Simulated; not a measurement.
**The H-SiC-F chair monolayer under a gate**

Aim: charge, voltage and capacitance of the H-SiC-F chair monolayer in a field-effect set-up.

Main program and level: unnamed code; plane-wave DFT, PBE-D3(BJ), built-in PAW.

**1. Starting point**

The cell holds 4 atoms: 1 F, 1 C, 1 Si and 1 H. Its edges and angles: a = 3.086 Å, b = 3.086 Å, c = 37.773 Å, α = 90.0°, β = 90.0°, γ = 120.0°. Vacuum lies along c.

**2. Relaxation**

The starting cell is a guess, so the in-plane lattice and the atoms are relaxed first, with the slab cut off from its images along the normal.

input.yaml reads:

```yaml
crystal:
  lattice:
    - [3.0855, 0.0, 0.0]
    - [-1.54275, 2.6721213834, 0.0]
    - [0.0, 0.0, 37.7733333313]
  atoms:
    - { symbol: F, position: [0.6666666667, 0.3333333333, 0.455347688] }
    - { symbol: C, position: [0.6666666667, 0.3333333333, 0.4905577127] }
    - { symbol: Si, position: [0.3333333333, 0.6666666667, 0.5070596541] }
    - { symbol: H, position: [0.3333333333, 0.6666666667, 0.544652312] }
  periodic: [true, true, false]
kpoints:
  mp_grid: { grid: [12, 12, 1] }
hamiltonian:
  xc: pbe
  dispersion: d3bj
scf:
  occupations: { method: fermi_dirac, width: 0.05 }
  convergence: { dr2_threshold: 1.0e-09 }
relax:
  f_tol: 0.004
  max_steps: 90
  cell: {}
output:
  write_potential: true
  write_density: true
  volumetric_format: npy
```

Started as:

```
$ dft run input.yaml --threads 4 --pin off --max-ram 6144MiB --backend cpu --events-out ev --progress --plain --runs-dir out
```

Numbers of over 12 decimals in the logs are rounded to 6 here.

Log:

```text
Warning: relax.cell: scf.convergence.dr2_threshold = 1e-9 eV is looser than the 2.23656050889e-10 eV advised for a relaxation that steers and ends on the stress (1e-10 eV for each atom of the cell: 4, times the square of relax.cell.stress_2d_tol = 0.05 N/m over 13.4 Å (the atoms' height at the walk's start and 5 Å past either face), 3.739e-2 GPa, over a crystal's default 0.05). What an SCF threshold leaves in a stress goes as its square root, and in the free energy as the threshold itself, and one threshold admits the most on a small cell: [figures from the program's tests cut] Set scf.convergence.dr2_threshold to 2.23656050889e-10 eV or tighter. [rest of the remark cut]
Engine: dft, x86_64-unknown-linux-gnu
Pseudopotentials: kind: paw
Pseudopotential: F, paw, valence charge 7, recommended cutoff 420 eV (normal), F.paw
Pseudopotential: C, paw, valence charge 4, recommended cutoff 420 eV (normal), C.paw
Pseudopotential: Si, paw, valence charge 4, recommended cutoff 420 eV (normal), Si.paw
Pseudopotential: H, paw, valence charge 1, recommended cutoff 420 eV (normal), H.paw
Functional definition: PBE
  parameter kappa = 0.804
  parameter beta = 0.066725
  exchange = pbe_x(kappa = kappa, mu = beta*pi^2/3)
  correlation = pbe_c(beta = beta)
Crystal: 4 atoms, lattice volume = 311.435 Å³
Basis set: ecut = 420 eV, 6055 PW (Γ), exchange–correlation on 48×48×512 points (8 copies of the dense FFT grid, shifted against one another)
Bands: 12, of which v1, the nominal top of the filled ones, is band 8 counted from 1 (7 counted from 0)
Symmetry: 6 space group operations
Space group: P3m1 (ITA 156), of the structure as read, at distance tolerance 6.8e-5 Å
k-points: 19 of 144 (time reversal used)
Non-local potential: F, projectors of the file, l = 0: 2, l = 1: 2, l = 2: 1
Non-local potential: C, projectors of the file, l = 0: 2, l = 1: 2, l = 2: 1
Non-local potential: Si, projectors of the file, l = 0: 2, l = 1: 2, l = 2: 2
Non-local potential: H, projectors of the file, l = 0: 2, l = 1: 1
PAW form: soft (Blöchl's): semilocal exchange-correlation on the pseudo side does not see the compensation charge
PAW one-centre angular grid: F, 110 points (default); XC on 64 Gauss nodes
PAW one-centre angular grid: C, 110 points (default); XC on 64 Gauss nodes
PAW one-centre angular grid: Si, 110 points (default); XC on 64 Gauss nodes
PAW one-centre angular grid: H, 110 points (default); XC on 64 Gauss nodes
Initial density: superposition of atomic densities (neutral atoms: chi_scale 0, normalization atom), corrected by the library's trained network
Initial wavefunctions: pseudopotential atomic-orbital guess
Functional: x = pbe(κ = 0.804, μ = 0.219515), c = pbe(β = 0.066725)
SCF iter   1: F=—  HF=-1709.878886 eV  |F-HF|=—  |Δ(HF+E_count)|=         —  Δρ=4.09e-3  dr2=1.15e-1  ethr=1.77e-3  ⟨swp⟩=11.9  Hψ=2461  notcnv=0
preconditioner: auto → Resta (q_TF=auto, 1.663 Å⁻¹)  ε∞=1.4  [insulator: Δε(μ)=2.570 eV  Ē_g=11.997 eV  σ=0.050 eV  W_gap=1.00  n_scr=20 (ndim 8)  ℏωp=7.9 eV  f_vac=0.830  D(μ)=0.00/eV (n_scr^D=0)  ε∞_Penn≈1.4  vacuum switching on, ρ_ref=1.0e-2 e/Å³]
SCF iter   2: F=—  HF=-1709.864894 eV  |F-HF|=—  |Δ(HF+E_count)|=   1.40e-2  Δρ=4.35e-3  dr2=6.70e-2  ethr=7.16e-4  ⟨swp⟩=4.6  Hψ=759  notcnv=0
SCF iter   3: F=—  HF=-1709.852330 eV  |F-HF|=—  |Δ(HF+E_count)|=   1.26e-2  Δρ=1.01e-3  dr2=2.43e-3  ethr=4.19e-4  ⟨swp⟩=3.4  Hψ=508  notcnv=0
SCF iter   4: F=—  HF=-1709.852456 eV  |F-HF|=—  |Δ(HF+E_count)|=   1.25e-4  Δρ=2.99e-4  dr2=2.97e-4  ethr=1.52e-5  ⟨swp⟩=3.4  Hψ=630  notcnv=0
SCF iter   5: F=—  HF=-1709.852517 eV  |F-HF|=—  |Δ(HF+E_count)|=   6.17e-5  Δρ=6.71e-5  dr2=1.06e-5  ethr=1.86e-6  ⟨swp⟩=3.1  Hψ=489  notcnv=0
SCF iter   6: F=—  HF=-1709.852466 eV  |F-HF|=—  |Δ(HF+E_count)|=   5.10e-5  Δρ=2.35e-5  dr2=1.05e-6  ethr=6.62e-8  ⟨swp⟩=2.9  Hψ=496  notcnv=0
SCF iter   7: F=—  HF=-1709.852519 eV  |F-HF|=—  |Δ(HF+E_count)|=   5.29e-5  Δρ=3.61e-6  dr2=3.72e-8  ethr=6.54e-9  ⟨swp⟩=2.8  Hψ=477  notcnv=0
SCF iter   8: F=—  HF=-1709.852519 eV  |F-HF|=—  |Δ(HF+E_count)|=   7.57e-8  Δρ=1.08e-6  dr2=2.02e-9  ethr=2.32e-10  ⟨swp⟩=3.2  Hψ=462  notcnv=0
SCF iter   9: F=-1709.852519 eV  HF=-1709.852519 eV  |F-HF|=1.54e-10  |Δ(HF+E_count)|=   1.69e-8  Δρ=1.96e-7  dr2=8.38e-11  ethr=6.25e-12  ⟨swp⟩=11.3  Hψ=1663  notcnv=0
SCF 1 converged in 9 iterations: F = -1709.852519 eV  dr2 = 8.38e-11
  greatest PAW one-centre occupation: 0.933 electrons in one spin orbital (limit 2), on the F atom at site 0 (counted from 0), in its partial waves of l = 0
relax step   1: F+E_penalty+E_count = -1709.85251915 eV  Δ(F+E_penalty+E_count) = +0.000e0 eV  max|allowed force component| = 3.661e0 eV/Å  Δτ_max = 0.0000 Å  P = +3.007 N/m  Ω = 311.435 Å³  fix = [c, alpha, beta]  reactions: c +0.000 N/m  (9 SCF iters, accepted)
Crystal: 4 atoms, lattice volume = 315.625 Å³
Basis set: ecut = 420 eV, 6151 PW (Γ), exchange–correlation on 48×48×512 points (8 copies of the dense FFT grid, shifted against one another)
Initial density: handed on by an earlier stage of this run
Initial wavefunctions: those handed on with the density
iter 1 solved again at ethr=3.73e-4 eV; its pass at ethr=3.10e-3 eV (dr2=5.96e-2 eV) is discarded
SCF iter   1: F=—  HF=-1710.047371 eV  |F-HF|=—  |Δ(HF+E_count)|=         —  Δρ=7.42e-3  dr2=6.00e-2  ethr=3.73e-4  ⟨swp⟩=1.9  Hψ=2155  notcnv=0
preconditioner: auto → Resta (q_TF=auto, 1.660 Å⁻¹)  ε∞=1.5  [insulator: Δε(μ)=2.537 eV  Ē_g=11.442 eV  σ=0.050 eV  W_gap=1.00  n_scr=18 (ndim 8)  ℏωp=7.8 eV  f_vac=0.833  D(μ)=0.00/eV (n_scr^D=0)  ε∞_Penn≈1.5  vacuum switching on, ρ_ref=9.5e-3 e/Å³]
SCF iter   2: F=—  HF=-1710.032299 eV  |F-HF|=—  |Δ(HF+E_count)|=   1.51e-2  Δρ=3.10e-3  dr2=6.22e-3  ethr=3.73e-4  ⟨swp⟩=3.7  Hψ=538  notcnv=0
SCF iter   3: F=—  HF=-1710.033212 eV  |F-HF|=—  |Δ(HF+E_count)|=   9.13e-4  Δρ=1.18e-3  dr2=3.92e-3  ethr=3.89e-5  ⟨swp⟩=2.8  Hψ=501  notcnv=0
SCF iter   4: F=—  HF=-1710.032688 eV  |F-HF|=—  |Δ(HF+E_count)|=   5.23e-4  Δρ=5.71e-4  dr2=3.08e-4  ethr=2.45e-5  ⟨swp⟩=2.8  Hψ=451  notcnv=0
SCF iter   5: F=—  HF=-1710.032746 eV  |F-HF|=—  |Δ(HF+E_count)|=   5.81e-5  Δρ=1.45e-4  dr2=1.16e-5  ethr=1.93e-6  ⟨swp⟩=2.8  Hψ=438  notcnv=0
SCF iter   6: F=—  HF=-1710.032816 eV  |F-HF|=—  |Δ(HF+E_count)|=   6.91e-5  Δρ=2.45e-5  dr2=7.82e-7  ethr=7.23e-8  ⟨swp⟩=2.8  Hψ=437  notcnv=0
SCF iter   7: F=—  HF=-1710.032868 eV  |F-HF|=—  |Δ(HF+E_count)|=   5.23e-5  Δρ=7.01e-6  dr2=7.98e-8  ethr=4.89e-9  ⟨swp⟩=2.8  Hψ=444  notcnv=0
[...]
relax step   4: F+E_penalty+E_count = -1710.08089759 eV  Δ(F+E_penalty+E_count) = -2.753e-3 eV  max|allowed force component| = 1.068e-1 eV/Å  Δτ_max = 0.0074 Å  P = -0.162 N/m  Ω = 323.144 Å³  energy of the carried Pulay correction = -5.424e-3 eV  fix = [c, alpha, beta]  reactions: c -0.000 N/m  (8 SCF iters, accepted)
[...]
relax step   5: F+E_penalty+E_count = -1710.08137294 eV  Δ(F+E_penalty+E_count) = -4.754e-4 eV  max|allowed force component| = 3.418e-2 eV/Å  Δτ_max = 0.0031 Å  P = +0.019 N/m  Ω = 322.608 Å³  energy of the carried Pulay correction = -5.181e-3 eV  fix = [c, alpha, beta]  reactions: c +0.000 N/m  (7 SCF iters, accepted)
[...]
relax step   6: F+E_penalty+E_count = -1710.08139773 eV  Δ(F+E_penalty+E_count) = -2.479e-5 eV  max|allowed force component| = 4.507e-4 eV/Å  Δτ_max = 0.0009 Å  P = +0.002 N/m  Ω = 322.608 Å³  energy of the carried Pulay correction = -5.181e-3 eV  fix = [c, alpha, beta]  reactions: c +0.000 N/m  (6 SCF iters, accepted)
[...]
relax step   7: F+E_penalty+E_count = -1710.08799133 eV  Δ(F+E_penalty+E_count) = -6.594e-3 eV  max|allowed force component| = 1.108e-3 eV/Å  Δτ_max = 0.0000 Å  P = +0.168 N/m  Ω = 322.608 Å³  fix = [c, alpha, beta]  reactions: c +0.000 N/m  stress off target by 1.68e-1 N/m on what of the cell is left free  SCF on the basis re-selected at this cell (its energy is not comparable with the rows above)  (7 SCF iters)
[...]
relax step   8: F+E_penalty+E_count = -1710.08779022 eV  Δ(F+E_penalty+E_count) = +2.011e-4 eV  max|allowed force component| = 3.353e-3 eV/Å  Δτ_max = 0.0003 Å  P = +0.020 N/m  Ω = 323.264 Å³  energy of the carried Pulay correction = -3.028e-4 eV  fix = [c, alpha, beta]  reactions: c +0.000 N/m  (7 SCF iters, accepted)
iter 1 solved again at ethr=4.20e-7 eV; its pass at ethr=3.10e-3 eV (dr2=6.72e-5 eV) is discarded
SCF iter   1: F=—  HF=-1710.087938 eV  |F-HF|=—  |Δ(HF+E_count)|=         —  Δρ=1.29e-5  dr2=3.90e-8  ethr=4.20e-7  ⟨swp⟩=5.1  Hψ=3437  notcnv=0
eigensolver tolerance schedule: the retry pair's looser diagonalisation over-reported the residual by 1723.20 of it (diagonalisation noise at 0.30 of the residual, at the tolerance the schedule requests for it); recorded, not acted on — ethr = c·dr2/N_el stays at c = 1.0e-1
preconditioner: auto → Resta (q_TF=auto, 1.653 Å⁻¹)  ε∞=1.5  [insulator: Δε(μ)=2.689 eV  Ē_g=11.195 eV  σ=0.050 eV  W_gap=1.00  n_scr=18 (ndim 8)  ℏωp=7.7 eV  f_vac=0.832  D(μ)=0.00/eV (n_scr^D=0)  ε∞_Penn≈1.5  vacuum switching on, ρ_ref=9.1e-3 e/Å³]
SCF iter   2: F=—  HF=-1710.088078 eV  |F-HF|=—  |Δ(HF+E_count)|=   1.40e-4  Δρ=6.25e-6  dr2=2.01e-8  ethr=2.43e-10  ⟨swp⟩=4.3  Hψ=606  notcnv=0
SCF iter   3: F=—  HF=-1710.088116 eV  |F-HF|=—  |Δ(HF+E_count)|=   3.83e-5  Δρ=3.24e-6  dr2=1.03e-8  ethr=1.25e-10  ⟨swp⟩=2.7  Hψ=415  notcnv=0
iter 4 met the thresholds in force, and the SCF goes on: an eigenvalue changes by 30.40 meV, over its tolerance of 1.08 meV (output.eigenvalues, Limitations)
SCF iter   4: F=-1710.088137 eV  HF=-1710.088135 eV  |F-HF|=1.96e-6  |Δ(HF+E_count)|=   1.88e-5  Δρ=5.86e-7  dr2=3.58e-10  ethr=6.25e-12  ⟨swp⟩=16.4  Hψ=2388  notcnv=0
iter 5 met the thresholds in force, and the SCF goes on: an eigenvalue changes by 8.39 meV, over its tolerance of 1.01 meV (output.eigenvalues, Limitations)
SCF iter   5: F=-1710.088137 eV  HF=-1710.088137 eV  |F-HF|=4.16e-7  |Δ(HF+E_count)|=   1.55e-6  Δρ=1.71e-7  dr2=2.14e-11  ethr=2.24e-12  ⟨swp⟩=10.6  Hψ=1748  notcnv=0
Mixer restart at iter 5: flushing history
SCF iter   6: F=-1710.088137 eV  HF=-1710.088137 eV  |F-HF|=1.65e-10  |Δ(HF+E_count)|=   4.16e-7  Δρ=9.36e-8  dr2=1.34e-10  ethr=1.00e-12  ⟨swp⟩=9.9  Hψ=1679  notcnv=0
SCF 9 converged in 6 iterations: F = -1710.088137 eV  dr2 = 1.34e-10
relax step   9: F+E_penalty+E_count = -1710.08813693 eV  Δ(F+E_penalty+E_count) = -3.467e-4 eV  max|allowed force component| = 3.340e-3 eV/Å  Δτ_max = 0.0000 Å  P = +0.023 N/m  Ω = 323.264 Å³  fix = [c, alpha, beta]  reactions: c +0.000 N/m  stress off target by 2.33e-2 N/m on what of the cell is left free  SCF on the basis re-selected at this cell (its energy is not comparable with the rows above)  (6 SCF iters)
basis re-selected at this cell: Δ(F+E_penalty+E_count) = -3.467e-4 eV, ΔP = +0.003 N/m vs the last step (what re-selecting the basis moved, of the pressure what is left beyond the Pulay correction that the steps carried, after the strain that the cell walked since its last selection, with what the two solves' SCF thresholds leave and, on support functions, any second-order correction that the steps lacked; it is no m [...]
WARN: The output density's exchange-correlation potential varies sharply where the density is thin. Do not read a vacuum level from v_tot or v_xc, or from such a field of the output density. On a cell that repeats whose density bears no net charge and no dipole along the vacuum's axis use v_es (v_loc + v_h of the components); under efield.dipole_correction with no amplitude use v_es + v_field, which holds any externa [...]
SCF converged after 6 iterations
an eigenvalue changed by more than its tolerance at an iteration that met the thresholds in force, so the SCF went on 2 times, its first undamped step at iteration 5: the last check found none over its tolerance
Free energy (F): -1710.088137 eV
Harris-Foulkes:  -1710.088137 eV  (|F-HF|=1.65e-10)
Internal energy: -1710.088137 eV  (E = F + TS)
E sigma→0 (E₀):  -1710.088137 eV
Fermi energy:    -5.004276 eV
--- Per-component energies (eV) ---
  E_band       = -225.997787
  E_kinetic    = 350.213922
  E_local      = -22848.710432  (includes V_loc(G=0)·N_el)
  E_nonlocal   = 127.263662
  E_hartree    = 11220.003931
  E_xc         = -191.624772
  E_vxc        = -219.606728  (∫ρ·V_xc dr)
  E_paw        = -812.553900  (= ΣΔE_a)
  E_vpaw       = -75.167382  (= ΣTr[D̂ρ^β])
  E_aug_tail   = 0.000800  (compensation charges beyond the density's cutoff)
  E_ewald      = 10445.668967
  E_disp       = -0.350315  (pairwise vdW)
  E_smearing   = -0.000000  (= −TS)
  E_closure    = 0.000000  (closes the sum)
  Σ components = -1710.088137   (vs F -1710.088137, Δ=0.00e0)
--- Forces (eV/Å), atoms counted from 1 ---
  atom   1  F     -0.00000000    -0.00000000    -0.00202859
  atom   2  C     -0.00000000     0.00000000     0.00334127
  atom   3  Si     0.00000000    -0.00000000     0.00118317
  atom   4  H     -0.00000000    -0.00000000    -0.00248882
  max |Σ_I F_I| component: 7.02e-6 eV/Å
--- 2D stress c σ (N/m, compression-positive) ---
        0.023317       0.000000      -0.000000
        0.000000       0.023317       0.000000
       -0.000000       0.000000       0.000000
  P = ½ c Tr σ = 0.0233 N/m
--- Band table (eV; the first three rows and the last of 19) ---
  k-point 0: bands = [... 4 lower, -10.6573, -10.5796, -6.3720, -6.3720, -3.6830, -1.8147 (-1.8147°), -1.0080, -0.4208]
  k-point 1: bands = [... 4 lower, -10.6950, -10.4880, -6.7973, -6.4857, -3.4287, -1.6567 (-1.6568°), -0.8660, -0.2774]
  k-point 2: bands = [... 4 lower, -10.7978, -10.4237, -7.6453, -6.7587, -2.9714, -1.3803 (-1.3803°), -0.4802, -0.1840]
  k-point 18: bands = [... 4 lower, -12.3017, -10.9027, -9.2451, -8.2745, -1.3989, -1.3890, 1.4516, 2.5742]
  ° read free of the cell's end (the report's vacuum.weakly_bound_levels)
--- Relaxed structure (7 steps of the walk, 7 accepted, 2 SCFs on fresh bases) ---
  F+E_penalty+E_count = -1710.08813693 eV   max|allowed force component| = 3.340e-3 eV/Å   (the final SCF, on the basis selected at the relaxed cell)
  cell:  # Å, volume = 323.2643 Å³
    - [3.143554, 0.0, 0]
    - [-1.571777, 2.722397, 0]
    - [0, 0, 37.7733333313]
  atoms:
    - { symbol: F, position: [0.666667, 0.333333, 0.453354] }
    - { symbol: C, position: [0.666667, 0.333333, 0.491132] }
    - { symbol: Si, position: [0.333333, 0.666667, 0.506734] }
    - { symbol: H, position: [0.333333, 0.666667, 0.546397] }
```

Wall time 15 s (4 threads of AMD EPYC 9R14 (Zen 4), shared host); peak memory 0.66 GiB; 54 s of CPU time.

Relaxation path:

```
step  energy less that of the first step (eV)  largest force component (eV/Å)  volume (Å³)
   1                                   0.0000                          3.6610       311.43
   2                                  -0.1803                          1.5306       315.63
   3                                  -0.2256                          0.4184       322.77
   4                                  -0.2284                          0.1068       323.14
   5                                  -0.2289                          0.0342       322.61
   6                                  -0.2289                          0.0005       322.61
  7*                                  -0.2355                          0.0011       322.61
   8                                  -0.2353                          0.0034       323.26
  9*                                  -0.2356                          0.0033       323.26
```

Relaxation steps marked * repeat the geometry before them on a plane-wave basis chosen anew for their cell, so energy and pressure can jump there.

Forces are held to the 6 operations that the run works with; a distortion that breaks them can't arise in this run.

| cell as run | before | after | change |
| --- | --- | --- | --- |
| a (Å) | 3.086 | 3.144 | +1.9 % |
| b (Å) | 3.086 | 3.144 | +1.9 % |

The atoms that moved most (Å, along periodic axes as changes of fractional coordinates times the final cell, across vacuum about the mean position):

| atom | dx | dy | dz | length |
| --- | --- | --- | --- | --- |
| F1 | 0.000 | 0.000 | -0.075 | 0.075 |
| H4 | 0.000 | 0.000 | 0.066 | 0.066 |
| C2 | 0.000 | 0.000 | 0.022 | 0.022 |
| Si3 | 0.000 | 0.000 | -0.012 | 0.012 |

Final coordinates:

```xyz
4
Lattice="3.1436 0.0000 0.0000 -1.5718 2.7224 0.0000 0.0000 0.0000 37.7733" Properties=species:S:1:pos:R:3
F     1.5718    0.9075   17.1247
C     1.5718    0.9075   18.5517
Si    0.0000    1.8149   19.1410
H     0.0000    1.8149   20.6392
```

This step gave:

| Quantity | Value |
| --- | --- |
| gap on the k-mesh | 2.689 eV |

The lattice constant a goes from 3.086 to 3.144 Å.

[end of part 1 of 4]

[Logs are printed without paths, hosts, clocks, repeated set-up lines and the standing remarks that a program may print on its own settings, such as how far it seeks lower states.]

[Hosts, paths, dates, database ids (printed as entryN), source tags and the programs' standing remarks are cut or masked in the printed files.]

[Maps of the electrostatic potential energy from the program leave out the sawtooth potential of an applied field or a dipole correction, so their vacuum need not be flat; planar profiles and work functions include it.]
